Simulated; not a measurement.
# W2CO2 monolayer: following an unstable mode, part 2 of 3

Which phase does W2CO2 monolayer fall into along its unstable mode, and how much energy does it gain?

DFT PBE, scalar-relativistic, plane waves, PAW; PAW set soft_1.

So far, highest frequency on the path or at a solved wavevector (cm⁻¹): step 2 (phonons on a q mesh) 788. Also lowest frequency on the path (cm⁻¹): step 2 -128.

### 6. Relaxation from the frozen mode

Starting from the lowest point found, all atoms and the cell are let go, so that strain and other modes of the same symmetry can join in.

File input.yaml:

```yaml
crystal:
  lattice:
    - [3.1120564748, 0.0, 0.0]
    - [-1.0e-10, 5.3902399304, 0.0]
    - [0.0, 0.0, 32.6]
  atoms:
    - { symbol: C, position: [0.0, 0.0066938292, 0.3108978713] }
    - { symbol: C, position: [0.5, 0.4933061708, 0.3025990612] }
    - { symbol: W, position: [0.0, 0.3512868526, 0.340550191] }
    - { symbol: W, position: [0.5, 0.8153798141, 0.3407311713] }
    - { symbol: W, position: [0.5, 0.1487131474, 0.2729467416] }
    - { symbol: W, position: [1.0, 0.6846201859, 0.2727657613] }
    - { symbol: O, position: [0.5, 0.1701430673, 0.372880895] }
    - { symbol: O, position: [1.0, 0.663190266, 0.3779957488] }
    - { symbol: O, position: [0.0, 0.3298569327, 0.2406160376] }
    - { symbol: O, position: [0.5, 0.836809734, 0.2355011838] }
  periodic: [true, true, false]
kpoints:
  mp_grid: { grid: [12, 8, 1] }
hamiltonian:
  xc: pbe
  pseudopotentials: { kind: paw, paw: { folder: soft_1 } }
scf:
  occupations: { method: methfessel_paxton, width: 0.2 }
output:
  forces: true
  stress: true
  eigenvalues: true
  write_density: true
  write_potential: true
  elf: true
  volumetric_format: npy
relax:
  adjacent_minimum: "off"
  f_tol: 0.002
  max_steps: 120
  cell: { stress_2d_tol: 0.005 }
```

Started as:

```bash
$ dft run input.yaml --threads 4 --pin off --max-ram 16384MiB --backend cpu --events-out ev --progress --plain --runs-dir out
```

Numbers of over 12 decimals in the logs are rounded to 6 here.

The program printed:

```text
[...]
Crystal: 10 atoms, lattice volume = 546.856 Å³
Basis set: ecut = 420 eV, 10693 PW (Γ), exchange–correlation on 48×80×450 points (8 copies of the dense FFT grid, shifted against one another)
Bands: 54, of which v1, the nominal top of the filled ones, is band 44 counted from 1 (43 counted from 0)
Symmetry: 4 space group operations
[...]
k-points: 35 of 96
[...]
SCF iter   1: F=—  HF=-44324.894778 eV  |F-HF|=—  |Δ(HF+E_count)|=         —  Δρ=7.94e-2  dr2=4.22e1  ethr=3.10e-3  ⟨swp⟩=12.0  Hψ=12817  notcnv=0
[...]
SCF iter  12: F=-44314.022515 eV  HF=-44314.022515 eV  |F-HF|=1.43e-8  |Δ(HF+E_count)|=   2.13e-8  S|Δr|=    0.00e0  Δρ=2.67e-7  dr2=2.89e-10  ethr=4.14e-12  ⟨swp⟩=12.5  Hψ=17993  notcnv=0
SCF 1 converged in 12 iterations: F = -44314.022515 eV  dr2 = 2.89e-10
[...]
relax step   1: F+E_penalty+E_count = -44314.02251481 eV  Δ(F+E_penalty+E_count) = +0.000e0 eV  max|allowed force component| = 6.016e-1 eV/Å  Δτ_max = 0.0000 Å  P = -1.303 N/m  Ω = 546.856 Å³  fix = [c, alpha, beta]  reactions: c +0.000 N/m; alpha +0.000 N/m/rad  (12 SCF iters, dr2 threshold 1.00e-7 eV, accepted)
Crystal: 10 atoms, lattice volume = 533.717 Å³
Basis set: ecut = 420 eV, 10383 PW (Γ), exchange–correlation on 48×80×450 points (8 copies of the dense FFT grid, shifted against one another)
[...]
iter 1 solved again at ethr=9.15e-5 eV; its pass at ethr=3.10e-3 eV (dr2=8.05e-2 eV) is discarded
[...]
SCF iter   6: F=-44314.023427 eV  HF=-44314.023426 eV  |F-HF|=6.01e-7  |Δ(HF+E_count)|=   1.54e-6  S|Δr|=    0.00e0  Δρ=1.10e-5  dr2=5.03e-7  ethr=1.14e-9  ⟨swp⟩=27.5  Hψ=27118  notcnv=0
the search or the solves at the SCF's close seem to have found levels that the self-consistency loop had missed (the run counts 1). By its estimate they hold under 1e-12 electrons; where the run keeps them, the occupations were computed again with them
SCF 2 converged in 6 iterations: F = -44314.023427 eV  dr2 = 5.03e-7
relax step   2: F+E_penalty+E_count = -44314.02342674 eV  Δ(F+E_penalty+E_count) = -9.119e-4 eV  max|allowed force component| = 4.620e-1 eV/Å  Δτ_max = 0.0825 Å  P = +0.526 N/m  Ω = 533.717 Å³  energy of the carried Pulay correction = +6.443e-3 eV  fix = [c, alpha, beta]  (6 SCF iters, dr2 threshold 1.00e-6 eV, rejected (line search))
Crystal: 10 atoms, lattice volume = 539.162 Å³
Basis set: ecut = 420 eV, 10535 PW (Γ), exchange–correlation on 48×80×450 points (8 copies of the dense FFT grid, shifted against one another)
[...]
SCF iter  11: F=-44314.072396 eV  HF=-44314.072396 eV  |F-HF|=2.33e-10  |Δ(HF+E_count)|=  7.28e-12  S|Δr|=    0.00e0  Δρ=6.93e-9  dr2=2.04e-13  ethr=1.00e-12  ⟨swp⟩=13.3  Hψ=13663  notcnv=0
SCF 3 converged in 11 iterations: F = -44314.072396 eV  dr2 = 2.04e-13
relax step   3: F+E_penalty+E_count = -44314.07239593 eV  Δ(F+E_penalty+E_count) = -4.988e-2 eV  max|allowed force component| = 1.231e-1 eV/Å  Δτ_max = 0.0381 Å  P = -0.030 N/m  Ω = 539.162 Å³  energy of the carried Pulay correction = +3.754e-3 eV  fix = [c, alpha, beta]  reactions: c -0.000 N/m; alpha +0.000 N/m/rad  (11 SCF iters, accepted)
[... from here on, the SCF cycles and remarks between the steps are left out ...]
relax step   4: F+E_penalty+E_count = -44314.07577694 eV  Δ(F+E_penalty+E_count) = -3.381e-3 eV  max|allowed force component| = 8.684e-2 eV/Å  Δτ_max = 0.0066 Å  P = +0.041 N/m  Ω = 538.816 Å³  energy of the carried Pulay correction = +3.924e-3 eV  fix = [c, alpha, beta]  reactions: c -0.000 N/m; alpha -0.000 N/m/rad  (5 SCF iters, dr2 threshold 9.48e-7 eV, accepted)
relax step   5: F+E_penalty+E_count = -44314.07845272 eV  Δ(F+E_penalty+E_count) = -2.676e-3 eV  max|allowed force component| = 1.753e-1 eV/Å  Δτ_max = 0.0236 Å  P = -0.318 N/m  Ω = 537.502 Å³  energy of the carried Pulay correction = +4.570e-3 eV  fix = [c, alpha, beta]  reactions: c -0.000 N/m; alpha +0.000 N/m/rad  (6 SCF iters, dr2 threshold 4.71e-7 eV, accepted)
relax step   6: F+E_penalty+E_count = -44314.08308897 eV  Δ(F+E_penalty+E_count) = -4.636e-3 eV  max|allowed force component| = 7.088e-2 eV/Å  Δτ_max = 0.0103 Å  P = -0.189 N/m  Ω = 536.544 Å³  energy of the carried Pulay correction = +5.043e-3 eV  fix = [c, alpha, beta]  reactions: c +0.000 N/m; alpha +0.000 N/m/rad  (5 SCF iters, dr2 threshold 1.00e-6 eV, accepted)
relax step   7: F+E_penalty+E_count = -44314.08557296 eV  Δ(F+E_penalty+E_count) = -2.484e-3 eV  max|allowed force component| = 4.357e-2 eV/Å  Δτ_max = 0.0131 Å  P = -0.014 N/m  Ω = 534.763 Å³  energy of the carried Pulay correction = +5.924e-3 eV  fix = [c, alpha, beta]  reactions: c -0.000 N/m; alpha -0.000 N/m/rad  (6 SCF iters, dr2 threshold 3.14e-7 eV, accepted)
relax step   8: F+E_penalty+E_count = -44314.09640093 eV  Δ(F+E_penalty+E_count) = -1.083e-2 eV  max|allowed force component| = 1.080e-1 eV/Å  Δτ_max = 0.0571 Å  P = +0.040 N/m  Ω = 528.451 Å³  energy of the carried Pulay correction = +9.069e-3 eV  fix = [c, alpha, beta]  reactions: c +0.000 N/m; alpha -0.000 N/m/rad  (7 SCF iters, dr2 threshold 1.19e-7 eV, accepted)
relax step   9: F+E_penalty+E_count = -44313.93397716 eV  Δ(F+E_penalty+E_count) = +1.624e-1 eV  max|allowed force component| = 1.263e0 eV/Å  Δτ_max = 0.1979 Å  P = +2.813 N/m  Ω = 506.898 Å³  energy of the carried Pulay correction = +2.009e-2 eV  fix = [c, alpha, beta]  (7 SCF iters, dr2 threshold 7.30e-7 eV, rejected (line search))
relax step  10: F+E_penalty+E_count = -44314.10540949 eV  Δ(F+E_penalty+E_count) = -9.009e-3 eV  max|allowed force component| = 2.344e-1 eV/Å  Δτ_max = 0.0511 Å  P = -0.251 N/m  Ω = 523.004 Å³  energy of the carried Pulay correction = +1.181e-2 eV  fix = [c, alpha, beta]  reactions: c +0.000 N/m; alpha +0.000 N/m/rad  (12 SCF iters, accepted)
relax step  11: F+E_penalty+E_count = -44314.12946738 eV  Δ(F+E_penalty+E_count) = -2.406e-2 eV  max|allowed force component| = 1.964e-1 eV/Å  Δτ_max = 0.0573 Å  P = -0.026 N/m  Ω = 516.998 Å³  energy of the carried Pulay correction = +1.487e-2 eV  fix = [c, alpha, beta]  reactions: c -0.000 N/m; alpha +0.000 N/m/rad  (6 SCF iters, dr2 threshold 1.00e-6 eV, accepted)
relax step  12: F+E_penalty+E_count = -44314.18481156 eV  Δ(F+E_penalty+E_count) = -5.534e-2 eV  max|allowed force component| = 4.247e-1 eV/Å  Δτ_max = 0.1447 Å  P = +1.674 N/m  Ω = 502.641 Å³  energy of the carried Pulay correction = +2.232e-2 eV  fix = [c, alpha, beta]  reactions: c +0.000 N/m; alpha +0.000 N/m/rad  (7 SCF iters, dr2 threshold 1.00e-6 eV, accepted)
[...]
relax step  19: F+E_penalty+E_count = -44314.24706956 eV  Δ(F+E_penalty+E_count) = -6.430e-4 eV  max|allowed force component| = 6.770e-3 eV/Å  Δτ_max = 0.0059 Å  P = -0.005 N/m  Ω = 506.313 Å³  energy of the carried Pulay correction = +2.040e-2 eV  fix = [c, alpha, beta]  reactions: c -0.000 N/m; alpha -0.000 N/m/rad  (10 SCF iters, accepted)
relax step  20: F+E_penalty+E_count = -44314.24706603 eV  Δ(F+E_penalty+E_count) = +3.521e-6 eV  max|allowed force component| = 9.769e-3 eV/Å  Δτ_max = 0.0015 Å  P = -0.037 N/m  Ω = 506.340 Å³  energy of the carried Pulay correction = +2.038e-2 eV  fix = [c, alpha, beta]  reactions: c -0.000 N/m; alpha +0.000 N/m/rad  (6 SCF iters, dr2 threshold 2.86e-9 eV, accepted)
relax step  21: F+E_penalty+E_count = -44314.24708850 eV  Δ(F+E_penalty+E_count) = -2.246e-5 eV  max|allowed force component| = 1.089e-2 eV/Å  Δτ_max = 0.0015 Å  P = +0.017 N/m  Ω = 506.267 Å³  energy of the carried Pulay correction = +2.042e-2 eV  fix = [c, alpha, beta]  (5 SCF iters, dr2 threshold 5.96e-9 eV, rejected (line search))
relax step  22: F+E_penalty+E_count = -44314.24710941 eV  Δ(F+E_penalty+E_count) = -4.337e-5 eV  max|allowed force component| = 2.336e-3 eV/Å  Δτ_max = 0.0007 Å  P = +0.002 N/m  Ω = 506.297 Å³  energy of the carried Pulay correction = +2.041e-2 eV  fix = [c, alpha, beta]  reactions: c -0.000 N/m; alpha -0.000 N/m/rad  (8 SCF iters, accepted)
relax step  23: F+E_penalty+E_count = -44314.24711308 eV  Δ(F+E_penalty+E_count) = -3.675e-6 eV  max|allowed force component| = 1.143e-3 eV/Å  Δτ_max = 0.0009 Å  P = +0.006 N/m  Ω = 506.296 Å³  energy of the carried Pulay correction = +2.041e-2 eV  fix = [c, alpha, beta]  reactions: c -0.000 N/m; alpha -0.000 N/m/rad  (6 SCF iters, dr2 threshold 3.41e-10 eV, accepted)
relax step  24: F+E_penalty+E_count = -44314.24710644 eV  Δ(F+E_penalty+E_count) = +6.644e-6 eV  max|allowed force component| = 6.680e-4 eV/Å  Δτ_max = 0.0001 Å  P = +0.000 N/m  Ω = 506.309 Å³  energy of the carried Pulay correction = +2.040e-2 eV  fix = [c, alpha, beta]  reactions: c -0.000 N/m; alpha +0.000 N/m/rad  (6 SCF iters, dr2 threshold 6.02e-11 eV, accepted)
relax step  25: F+E_penalty+E_count = -44314.23437190 eV  Δ(F+E_penalty+E_count) = +1.273e-2 eV  max|allowed force component| = 1.029e-3 eV/Å  Δτ_max = 0.0000 Å  P = -0.173 N/m  Ω = 506.309 Å³  fix = [c, alpha, beta]  reactions: c +0.000 N/m; alpha +0.000 N/m/rad  stress off target by 1.81e-1 N/m on what of the cell is left free  SCF on the basis re-selected at this cell (its energy is not comparable with the rows above)  (9 SCF iters)
relax step  26: F+E_penalty+E_count = -44314.23473424 eV  Δ(F+E_penalty+E_count) = -3.623e-4 eV  max|allowed force component| = 9.618e-3 eV/Å  Δτ_max = 0.0019 Å  P = +0.047 N/m  Ω = 505.715 Å³  energy of the carried Pulay correction = +3.048e-4 eV  fix = [c, alpha, beta]  reactions: c +0.000 N/m; alpha -0.000 N/m/rad  (5 SCF iters, dr2 threshold 3.81e-8 eV, accepted)
relax step  27: F+E_penalty+E_count = -44314.23467345 eV  Δ(F+E_penalty+E_count) = +6.079e-5 eV  max|allowed force component| = 2.154e-3 eV/Å  Δτ_max = 0.0008 Å  P = +0.005 N/m  Ω = 505.865 Å³  energy of the carried Pulay correction = +2.278e-4 eV  fix = [c, alpha, beta]  reactions: c +0.000 N/m; alpha -0.000 N/m/rad  (5 SCF iters, dr2 threshold 5.78e-9 eV, accepted)
relax step  28: F+E_penalty+E_count = -44314.23466755 eV  Δ(F+E_penalty+E_count) = +5.900e-6 eV  max|allowed force component| = 5.681e-4 eV/Å  Δτ_max = 0.0001 Å  P = -0.004 N/m  Ω = 505.878 Å³  energy of the carried Pulay correction = +2.216e-4 eV  fix = [c, alpha, beta]  reactions: c +0.000 N/m; alpha +0.000 N/m/rad  (5 SCF iters, dr2 threshold 2.90e-10 eV, accepted)
relax step  29: F+E_penalty+E_count = -44314.23443541 eV  Δ(F+E_penalty+E_count) = +2.321e-4 eV  max|allowed force component| = 5.623e-4 eV/Å  Δτ_max = 0.0000 Å  P = -0.006 N/m  Ω = 505.878 Å³  fix = [c, alpha, beta]  reactions: c -0.000 N/m; alpha +0.000 N/m/rad  stress off target by 6.87e-3 N/m on what of the cell is left free  SCF on the basis re-selected at this cell (its energy is not comparable with the rows above)  (7 SCF iters)
relax step  30: F+E_penalty+E_count = -44314.23444067 eV  Δ(F+E_penalty+E_count) = -5.260e-6 eV  max|allowed force component| = 1.942e-4 eV/Å  Δτ_max = 0.0001 Å  P = +0.000 N/m  Ω = 505.868 Å³  energy of the carried Pulay correction = +5.188e-6 eV  fix = [c, alpha, beta]  reactions: c +0.000 N/m; alpha -0.000 N/m/rad  (5 SCF iters, dr2 threshold 5.50e-11 eV, accepted)
[...]
SCF iter   8: F=-44314.234438 eV  HF=-44314.234438 eV  |F-HF|=1.53e-10  |Δ(HF+E_count)|=  8.00e-11  S|Δr|=    0.00e0  Δρ=6.33e-9  dr2=1.71e-13  ethr=1.00e-12  ⟨swp⟩=12.7  Hψ=14570  notcnv=0
SCF 31 converged in 8 iterations: F = -44314.234438 eV  dr2 = 1.71e-13
relax step  31: F+E_penalty+E_count = -44314.23443812 eV  Δ(F+E_penalty+E_count) = +2.553e-6 eV  max|allowed force component| = 1.941e-4 eV/Å  Δτ_max = 0.0000 Å  P = +0.000 N/m  Ω = 505.868 Å³  fix = [c, alpha, beta]  reactions: c +0.000 N/m; alpha -0.000 N/m/rad  stress off target by 1.27e-3 N/m on what of the cell is left free  SCF on the basis re-selected at this cell (its energy is not comparable with the rows above)  (8 SCF iters)
[...]
SCF converged after 8 iterations
[...]
Free energy (F): -44314.234438 eV
[...]
Internal energy: -44314.241590 eV  (E = F + TS)
E sigma→0 (E₀):  -44314.236226 eV
Entropy (-TS):   0.007152 eV (0.715 meV/atom)
Fermi energy:    -6.619932 eV
[...]
--- Forces (eV/Å), atoms counted from 1 ---
  atom   1  C     -0.00000000     0.00010882     0.00000832
  atom   2  C      0.00000000    -0.00010882    -0.00000832
  atom   3  W      0.00000000    -0.00019353     0.00019410
  atom   4  W      0.00000000    -0.00002787    -0.00013249
  atom   5  W     -0.00000000     0.00019353    -0.00019410
  atom   6  W     -0.00000000     0.00002787     0.00013249
  atom   7  O      0.00000000    -0.00010144     0.00012763
  atom   8  O      0.00000000    -0.00009882     0.00000126
  atom   9  O     -0.00000000     0.00010144    -0.00012763
  atom  10  O     -0.00000000     0.00009882    -0.00000126
  max |Σ_I F_I| component: 9.53e-21 eV/Å
--- 2D stress c σ (N/m, compression-positive) ---
       -0.001106      -0.000000      -0.000000
       -0.000000       0.001267       0.000000
       -0.000000       0.000000       0.000000
  P = ½ c Tr σ = 0.0001 N/m
--- Band table (eV; the first three rows and the last of 35) ---
  k-point 0: bands = [... 40 lower, -8.2408, -7.5914, -7.3222, -6.5905, -6.4086, -5.9802, -5.0627, -4.9850, ... 6 higher]
  k-point 1: bands = [... 40 lower, -8.3105, -7.5252, -7.3276, -6.5873, -6.3604, -6.0560, -5.5118, -4.8339, ... 6 higher]
  k-point 2: bands = [... 40 lower, -8.3865, -7.4672, -7.3632, -6.6377, -6.3068, -6.2400, -5.9247, -4.7567, ... 6 higher]
  k-point 34: bands = [... 40 lower, -8.4043, -8.4043, -6.9647, -6.9647, -4.4737, -4.4737, -4.0437, -4.0437, ... 6 higher]
--- Relaxed structure (28 steps of the walk, 22 accepted, 3 SCFs on fresh bases) ---
  F+E_penalty+E_count = -44314.23443812 eV   max|allowed force component| = 1.941e-4 eV/Å   (the final SCF, on the basis selected at the relaxed cell)
  cell:  # Å, volume = 505.8675 Å³
    - [3.007933, 2.790166014646601e-11, 0]
    - [-4.785341666968214e-11, 5.158828, 0]
    - [0, 0, 32.6]
  atoms:
    - { symbol: C, position: [0, 0.00560462, 0.310907] }
    - { symbol: C, position: [0.5, 0.494395, 0.302589] }
    - { symbol: W, position: [0, 0.389954, 0.344850] }
    - { symbol: W, position: [0.500000, 0.814115, 0.348364] }
    - { symbol: W, position: [0.5, 0.110046, 0.268647] }
    - { symbol: W, position: [1.000000, 0.685885, 0.265132] }
    - { symbol: O, position: [0.5, 0.186182, 0.375813] }
    - { symbol: O, position: [1.0, 0.705110, 0.387985] }
    - { symbol: O, position: [0, 0.313818, 0.237684] }
    - { symbol: O, position: [0.5, 0.794890, 0.225512] }
```

Elapsed: 15 min, on 4 threads of Arm Neoverse V1, shared host; peak memory 1.5 GiB; 58 min of CPU time.

Relaxation path (22 of 31):

| step | energy less that of the first step (eV) | largest force component (eV/Å) | volume (Å³) |
| --- | --- | --- | --- |
| 1 | 0.0000 | 0.6016 | 546.86 |
| 2 | -0.0009 | 0.4620 | 533.72 |
| 4 | -0.0533 | 0.0868 | 538.82 |
| 5 | -0.0559 | 0.1753 | 537.50 |
| 7 | -0.0631 | 0.0436 | 534.76 |
| 8 | -0.0739 | 0.1080 | 528.45 |
| 10 | -0.0829 | 0.2344 | 523.00 |
| 11 | -0.1070 | 0.1964 | 517.00 |
| 12 | -0.1623 | 0.4247 | 502.64 |
| 14 | -0.2191 | 0.1623 | 505.42 |
| 15 | -0.1981 | 0.4369 | 504.92 |
| 17 | -0.2239 | 0.0608 | 505.83 |
| 18 | -0.2225 | 0.1215 | 506.41 |
| 20 | -0.2246 | 0.0098 | 506.34 |
| 21 | -0.2246 | 0.0109 | 506.27 |
| 22 | -0.2246 | 0.0023 | 506.30 |
| 24 | -0.2246 | 0.0007 | 506.31 |
| 25* | -0.2119 | 0.0010 | 506.31 |
| 27 | -0.2122 | 0.0022 | 505.87 |
| 28 | -0.2122 | 0.0006 | 505.88 |
| 30 | -0.2119 | 0.0002 | 505.87 |
| 31* | -0.2119 | 0.0002 | 505.87 |

Relaxation steps marked * repeat the geometry before them on a plane-wave basis chosen anew for their cell, so energy and pressure can jump there. Other such steps can lie between the rows shown. Relaxation steps 2, 9, 13, 15, 18, 21 were tried and not accepted.

Forces are held to the 4 operations that the run works with; a distortion that breaks them can't arise in this run.

| cell as run | before | after | change |
| --- | --- | --- | --- |
| a (Å) | 3.112 | 3.008 | -3.3 % |
| b (Å) | 5.390 | 5.159 | -4.3 % |

The atoms that moved most (Å, along periodic axes as changes of fractional coordinates times the final cell, across vacuum about the mean position):

| atom | dx | dy | dz | length |
| --- | --- | --- | --- | --- |
| O10 | 0.000 | -0.216 | -0.326 | 0.391 |
| O8 | 0.000 | 0.216 | 0.326 | 0.391 |
| W4 | 0.000 | -0.007 | 0.249 | 0.249 |
| W6 | 0.000 | 0.007 | -0.249 | 0.249 |
| W5 | 0.000 | -0.199 | -0.140 | 0.244 |
| W3 | 0.000 | 0.199 | 0.140 | 0.244 |
| O7 | 0.000 | 0.083 | 0.096 | 0.126 |
| O9 | 0.000 | -0.083 | -0.096 | 0.126 |

Final coordinates:

```xyz
10
Lattice="3.0079 0.0000 0.0000 0.0000 5.1588 0.0000 0.0000 0.0000 32.6000" Properties=species:S:1:pos:R:3
C     0.0000    0.0289   10.1356
C     1.5040    2.5505    9.8644
W     0.0000    2.0117   11.2421
W     1.5040    4.1999   11.3567
W     1.5040    0.5677    8.7579
W     3.0079    3.5384    8.6433
O     1.5040    0.9605   12.2515
O     3.0079    3.6375   12.6483
O     0.0000    1.6189    7.7485
O     1.5040    4.1007    7.3517
```

Numbers from this step:

* area per atom: 1.552 Å²

[end of part 2 of 3]

[Logs are printed without paths, hosts, clocks, repeated set-up lines and the standing remarks that a program may print on its own settings, such as how far it seeks lower states.]

[Hosts, paths, dates, database ids (printed as entryN), source tags and the programs' standing remarks are cut or masked in the printed files.]
